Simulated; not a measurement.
# The MXene Hf3N2: bands and core levels, part 2 of 3

Wanted: the XPS lines and the band structure of the MXene Hf3N2.

DFT, PBE, plane-wave PAW, default files, scalar-relativistic (the session's first sound run).

So far, work function, upper face (eV): step 2 (relaxation) 4.45.

### 3. Layer-resolved bands, DOS and potential (continued)

Shapes are the site's partial DOS without matrix elements, which overweights lines from ligand s bands. Table of intensity by emission energy less the core level's binding energy, zero at the Fermi level; read off at these points; values in % of the unpolarised maximum:

```
emission energy less the core level's binding energy (eV)  Hf L-beta5     N K  N K, E along x  N K, E along y  N K, E along z
                                                    -18.0        12.2  0.0813          0.0815          0.0815          0.0809
                                                    -17.0        16.1   0.114           0.113           0.113           0.117
                                                    -16.0        19.9   0.221           0.234           0.234           0.195
                                                    -15.0        21.1   0.214           0.226           0.226           0.188
                                                    -14.0        20.0   0.223           0.224           0.224           0.221
                                                    -13.0        19.0   0.612           0.609           0.609           0.616
                                                    -12.0        19.6    1.41            1.41            1.41            1.42
                                                    -11.0        22.1   0.504           0.504           0.504           0.502
                                                    -10.0        27.3   0.689           0.692           0.692           0.683
                                                     -9.0        35.9    1.35            1.36            1.36            1.32
                                                     -8.0        48.7    7.87            8.10            8.10            7.41
                                                     -7.0        64.2    29.6            29.7            29.7            29.3
                                                     -6.0        78.5    65.4            67.0            67.0            62.4
                                                     -5.1        86.0    99.7            94.1            94.1             111
                                                     -5.0        86.4    98.4            91.8            91.8             112
                                                     -4.0        87.7    36.8            48.3            48.3            13.8
                                                     -3.0        90.2    3.53            4.10            4.10            2.40
                                                     -2.0        96.7    3.84            3.49            3.49            4.54
                                                     -1.2       100.0    5.64            3.75            3.75            9.40
                                                     -1.0        99.7    6.02            4.72            4.72            8.60
                                                      0.0        89.0    5.07            3.84            3.84            6.38
                                                      1.0        66.9   0.402           0.377           0.377           0.435
```

Window up to 2.1 eV. Shell moments, by row:

```
element  shell  occupied states an atom  centre of occupied part (eV)  rms width of occupied part (eV)  centre up to the window's top (eV)  rms width up to the window's top (eV)
     Hf     6s                   0.6955                        -5.477                            5.482                              -4.715                                   5.56
     Hf    6p*                   0.2051                        -6.133                             5.39                              -4.014                                   5.55
     Hf     5d                    2.774                        -4.103                            4.273                              -2.196                                  4.243
     Hf     4f                    13.99                        -12.27                           0.3562                              -12.26                                 0.3916
      N     2s                    1.434                        -14.86                            2.657                              -14.42                                  3.688
      N     2p                    4.075                        -5.241                            1.569                              -4.762                                  2.291
```

Recipe: projected DOS times atomic cross section and asymmetry factor (linear light, 0° from the polarisation), occupied states only, Fermi edge at 300 K, a Lorentzian width of 0.05 eV growing by 0.03 eV per eV of binding energy, and a resolution of 0.3 eV. Each atom is damped by exp[−depth/(λ cos θ)], θ = 0° from the normal, λ from the universal curve. Curves are cut 10 eV under the photon energy, above any shell that the free atom's threshold puts out of reach, or at the lower edge of the window: 11.2 eV at 21.2 eV, 18.6 eV at 100 eV, 18.6 eV at 1486.7 eV, 18.6 eV at 2150 eV and 18.6 eV at 9251.7 eV. A star in tables and legends marks shells that hold the states left over by the projection (0.4 % of the filled ones), a stand-in for orbitals that the files don't project on. Matrix elements of the solid and inelastic losses aren't modelled, nor non-dipole terms, which matter above 3 keV.

How the area divides among the shells (%):

| shell | 21.2 eV | 100 eV | 1486.7 eV | 2150 eV | 9251.7 eV |
| --- | --- | --- | --- | --- | --- |
| Hf 6s | 0.0 | 0.1 | 0.2 | 0.4 | 7.1 |
| Hf 5d | 48.7 | 3.7 | 3.0 | 4.8 | 20.6 |
| Hf 4f | 0.0 | 78.8 | 96.0 | 93.8 | 68.3 |
| N 2s | 0.0 | 6.4 | 0.7 | 0.9 | 3.4 |
| N 2p | 51.0 | 10.9 | 0.0 | 0.0 | 0.0 |

Regions along c: top from 11.5 to 16.6 Å, middle from 8.9 to 10.9 Å.

States with weight above 0.08 nearest the zero at K of the zone, within the window kept, -7.9 to 2.4 eV (levels that the program groups as degenerate share a row):

```
E (eV)  weight, total  weight, top  weight, middle
 -6.69           1.00         0.14            0.22
 -6.15           2.00         0.17            0.70
 -5.16           1.00         0.17            0.15
 -5.12           2.00         0.41            0.86
 -0.25           1.00         0.45            0.04
 -0.10           1.00         0.49            0.00
  0.13           2.00         0.90            0.12
  2.14           2.00         0.38            0.82
  2.18           1.00         0.23            0.38
```

States with weight above 0.08 nearest the zero at Γ of the zone, within the window kept, -7.9 to 2.4 eV (levels that the program groups as degenerate share a row):

| E (eV) | weight, total | weight, top | weight, middle |
| --- | --- | --- | --- |
| -5.67 | 1.00 | 0.31 | 0.26 |
| -5.23 | 2.00 | 0.18 | 0.75 |
| -3.59 | 2.00 | 0.32 | 0.31 |
| -2.25 | 1.00 | 0.39 | 0.15 |
| -1.13 | 1.00 | 0.42 | 0.08 |
| -0.14 | 1.00 | 0.35 | 0.16 |
| 0.56 | 1.00 | 0.33 | 0.19 |
| 0.64 | 2.00 | 0.45 | 0.94 |
| 1.91 | 1.00 | 0.23 | 0.26 |
| 2.08 | 2.00 | 0.88 | 0.06 |

States with weight above 0.08 nearest the zero at M of the zone, within the window kept, -7.9 to 2.4 eV (levels that the program groups as degenerate share a row):

| E (eV) | weight, total | weight, top | weight, middle |
| --- | --- | --- | --- |
| -5.91 | 1.00 | 0.16 | 0.20 |
| -5.74 | 1.00 | 0.20 | 0.40 |
| -5.32 | 1.00 | 0.10 | 0.30 |
| -4.83 | 1.00 | 0.24 | 0.37 |
| -3.99 | 1.00 | 0.13 | 0.19 |
| -2.87 | 1.00 | 0.27 | 0.34 |
| -0.54 | 1.00 | 0.36 | 0.12 |
| 0.35 | 1.00 | 0.49 | 0.00 |
| 0.38 | 1.00 | 0.49 | 0.01 |
| 1.60 | 1.00 | 0.28 | 0.25 |

The largest force component on a free atom is 0.001 eV/Å, so the atoms are at rest for these settings too. At the Fermi level the DOS is 5.88 states/eV a cell, and on the broadened curves Hf 5d holds 82 % of the total there.

### 4. With spin–orbit coupling

This step: DFT, PBE, plane-wave PAW, default files, with spin-orbit coupling.

Spin–orbit coupling splits and shifts levels of heavy atoms, so the bands are solved again with spinors.

Input file input.yaml:

```yaml
crystal:
  lattice:
    - [3.15951903, 0.0, 0.0]
    - [-1.579759515, 2.7362237437, 0.0]
    - [0.0, 0.0, 19.8]
  atoms:
    - { symbol: Hf, position: [0.3333333333, 0.6666666667, 0.6344666551] }
    - { symbol: "N", position: [0.0, 0.0, 0.5656472633] }
    - { symbol: Hf, position: [0.6666666667, 0.3333333333, 0.5] }
    - { symbol: "N", position: [0.3333333333, 0.6666666667, 0.4343527367] }
    - { symbol: Hf, position: [0.0, 0.0, 0.3655333449] }
kpoints:
  mp_grid: { grid: [12, 12, 1] }
  band_path:
    path:
      - [0.3333333333333, 0.3333333333333, 0.0]
      - [0.0, 0.0, 0.0]
      - [0.5, 0.0, 0.0]
      - [0.3333333333333, 0.3333333333333, 0.0]
    npoints: 20
scf:
  occupations: { method: fermi_dirac, width: 0.05 }
  n_extra_bands: 16
hamiltonian:
  xc: pbe
  pseudopotentials: { kind: paw_fr }
output:
  forces: true
  write_potential: true
  volumetric_format: []
  fatbands: true
magnetization:
  noncollinear: true
  spin_orbit: true
```

Command:

```sh
dft run input.yaml --threads 8 --pin off --max-ram 12288MiB --backend cpu --events-out ev --progress --plain --runs-dir out
```

Wall time 2.1 min (8 threads of Arm Neoverse N1, shared host); peak memory 2.5 GiB.

This step gave:

| Property | Result |
| --- | --- |
| free energy | -47992.3835 eV |
| energy at zero smearing | -47992.3589 eV |
| smearing term TS | 0.04921 eV |
| Fermi energy | 6.405 eV |
| work function, upper face | 4.453 eV |
| work function, lower face | 4.453 eV |

The electronic bands at the labelled points (eV, zero at the Fermi level; # counts the bands kept):

| point | #5 | #6 | #7 | #8 | #9 | #10 | #11 | #12 |
| --- | --- | --- | --- | --- | --- | --- | --- | --- |
| K | -0.31 | -0.31 | -0.10 | -0.10 | 0.04 | 0.04 | 0.26 | 0.26 |
| halfway | -1.62 | -1.62 | -1.12 | -1.12 | -0.56 | -0.56 | -0.04 | -0.04 |
| Γ | -2.24 | -2.24 | -1.12 | -1.12 | -0.14 | -0.14 | 0.50 | 0.50 |
| halfway | -1.99 | -1.99 | -1.12 | -1.12 | -0.86 | -0.86 | 0.11 | 0.11 |
| M | -2.86 | -2.86 | -0.54 | -0.54 | 0.32 | 0.32 | 0.36 | 0.36 |
| halfway | -1.70 | -1.70 | -0.36 | -0.36 | 0.22 | 0.22 | 0.30 | 0.30 |
| K | -0.31 | -0.31 | -0.10 | -0.10 | 0.04 | 0.04 | 0.26 | 0.26 |

The two runs compared:

```csv
quantity,this run,base run,difference
"work function, upper face (eV)",4.4532,4.447,0.00620
"work function, lower face (eV)",4.4532,4.447,0.00620
```

Of the bands kept, 4 cross the Fermi level on this path (spinor bands, one electron each).

### 5. Core levels by total-energy differences

This step: DFT, PBE, plane-wave PAW, default files, scalar-relativistic.

System of this step: Hf3N2. The cell holds 20 atoms: 12 Hf and 8 N. Its edges and angles: a = 6.319 Å, b = 6.319 Å, c = 19.800 Å, α = 90.0°, β = 90.0°, γ = 120.0°. It derives from Hf3N2. How the cell was made: MXene sheet; termination: bare; lattice typed at the start. Regions: L1, 4 atoms (4 Hf); L2, 4 atoms (4 N); L3, 4 atoms (4 Hf); in, 4 atoms (4 N); rest, 4 atoms (4 Hf). Vacuum lies along c.

XPS shifts tell sites apart. Each chosen atom gets a core hole in a self-consistent pass of its own, in a cell repeated 2×2×1 to part the hole from its images.

Input file input.yaml:

```yaml
crystal:
  lattice:
    - [6.31903806, 0.0, 0.0]
    - [-3.15951903, 5.4724474875, 0.0]
    - [0.0, 0.0, 19.8]
  atoms:
    - { symbol: Hf, position: [0.1666666667, 0.3333333333, 0.6344666551] }
    - { symbol: Hf, position: [0.1666666667, 0.8333333333, 0.6344666551] }
    - { symbol: Hf, position: [0.6666666667, 0.3333333333, 0.6344666551] }
    - { symbol: Hf, position: [0.6666666667, 0.8333333333, 0.6344666551] }
    - { symbol: "N", position: [0.0, 0.0, 0.5656472633] }
    - { symbol: "N", position: [0.0, 0.5, 0.5656472633] }
    - { symbol: "N", position: [0.5, 0.0, 0.5656472633] }
    - { symbol: "N", position: [0.5, 0.5, 0.5656472633] }
    - { symbol: Hf, position: [0.3333333333, 0.1666666667, 0.5] }
    - { symbol: Hf, position: [0.3333333333, 0.6666666667, 0.5] }
    - { symbol: Hf, position: [0.8333333333, 0.1666666667, 0.5] }
    - { symbol: Hf, position: [0.8333333333, 0.6666666667, 0.5] }
    - { symbol: "N", position: [0.1666666667, 0.3333333333, 0.4343527367] }
    - { symbol: "N", position: [0.1666666667, 0.8333333333, 0.4343527367] }
    - { symbol: "N", position: [0.6666666667, 0.3333333333, 0.4343527367] }
    - { symbol: "N", position: [0.6666666667, 0.8333333333, 0.4343527367] }
    - { symbol: Hf, position: [0.0, 0.0, 0.3655333449] }
    - { symbol: Hf, position: [0.0, 0.5, 0.3655333449] }
    - { symbol: Hf, position: [0.5, 0.0, 0.3655333449] }
    - { symbol: Hf, position: [0.5, 0.5, 0.3655333449] }
kpoints:
  mp_grid: { grid: [6, 6, 1] }
scf:
  occupations: { method: fermi_dirac, width: 0.05 }
  n_extra_bands: 8
hamiltonian:
  xc: pbe
  pseudopotentials: { kind: paw }
output:
  forces: true
  write_potential: true
  volumetric_format: []
  core_levels:
    shells: { Hf: "4f", "N": "1s" }
    counted_from: fermi_level
    add_spin: false
```

Elapsed: 2 min, on 8 threads; peak memory 4.1 GiB.

This step gave:

```yaml
free_energy: -191745.9544 eV
energy_at_zero_smearing: -191745.8546 eV
smearing_term_ts: 0.1995 eV
fermi_energy: 6.412 eV
symmetry_operations: 48
work_function_upper_face: 4.447 eV
work_function_lower_face: 4.447 eV
```

Levels are total-energy differences with one electron taken from the core. The electron goes to the Fermi level, so the difference is a binding energy from E_F. The hole's nearest image is 6.3 Å away, and the holes carry no spin, so absolute levels are rough.

```csv
atom,region,shell,level (eV),shift (eV),"potential at nucleus, shift (V)",j lines (eV),doubts
Hf1,layer 1,4f,15.74,-0.53,-0.03,16.69 / 15.03,dataset error 0.04 eV
N5,layer 2,1s,396.98,-,+0.00,-,-
Hf9,layer 3,4f,16.27,+0.00,+0.00,17.22 / 15.56,dataset error 0.04 eV
```

Levels of p, d and f shells are means over their two j lines, weighted by degeneracy; the splitting comes from the atom's own solve. Shifts count from the last listed atom of each element. A higher potential at the nucleus binds core electrons more tightly, so that column is a rough initial-state shift.

The Hf 4f lines of the listed atoms alone (other atoms of the cell aren't counted), as Gaussians 0.8 eV wide, no depth weighting. Intensity against Hf 4f level; read off at these points:

| Hf 4f level (eV) | intensity (%) |
| --- | --- |
| 13.60 | 0.00977 |
| 13.70 | 0.0322 |
| 13.80 | 0.0978 |
| 13.90 | 0.270 |
| 14.00 | 0.691 |
| 14.10 | 1.62 |
| 14.20 | 3.46 |
| 14.30 | 6.84 |
| 14.40 | 12.4 |
| 14.50 | 20.6 |
| 14.60 | 31.7 |
| 14.70 | 45.1 |
| 14.80 | 59.5 |
| 14.90 | 73.3 |
| 15.00 | 85.0 |
| 15.10 | 93.5 |
| 15.20 | 98.5 |
| 15.30 | 100.0 |
| 15.40 | 98.1 |
| 15.50 | 92.6 |
| 15.60 | 83.8 |
| 15.70 | 72.2 |
| 15.80 | 59.1 |
| 15.90 | 46.5 |
| 16.00 | 36.4 |
| 16.10 | 30.5 |
| 16.20 | 29.6 |
| 16.30 | 33.3 |
| 16.40 | 40.6 |
| 16.50 | 49.7 |
| 16.60 | 58.8 |
| 16.70 | 66.5 |
| 16.80 | 71.8 |
| 16.90 | 74.6 |
| 16.96 | 75.0 |
| 17.00 | 74.8 |
| 17.10 | 72.4 |
| 17.20 | 67.4 |
| 17.30 | 59.8 |
| 17.40 | 50.1 |
| 17.50 | 39.4 |
| 17.60 | 28.8 |
| 17.70 | 19.5 |
| 17.80 | 12.2 |
| 17.90 | 7.05 |
| 18.00 | 3.74 |
| 18.10 | 1.82 |
| 18.20 | 0.814 |
| 18.30 | 0.335 |
| 18.40 | 0.126 |
| 18.50 | 0.0435 |
| 18.60 | 0.0138 |
| 18.70 | 0.00399 |

(Part 2 of 3 ends here.)

[Logs are printed without paths, hosts, clocks, repeated set-up lines and the standing remarks that a program may print on its own settings, such as how far it seeks lower states.]

[Hosts, paths, dates, database ids (printed as entryN), source tags and the programs' standing remarks are cut or masked in the printed files.]

[Maps of the electrostatic potential energy from the program leave out the sawtooth potential of an applied field or a dipole correction, so their vacuum need not be flat; work functions include it.]
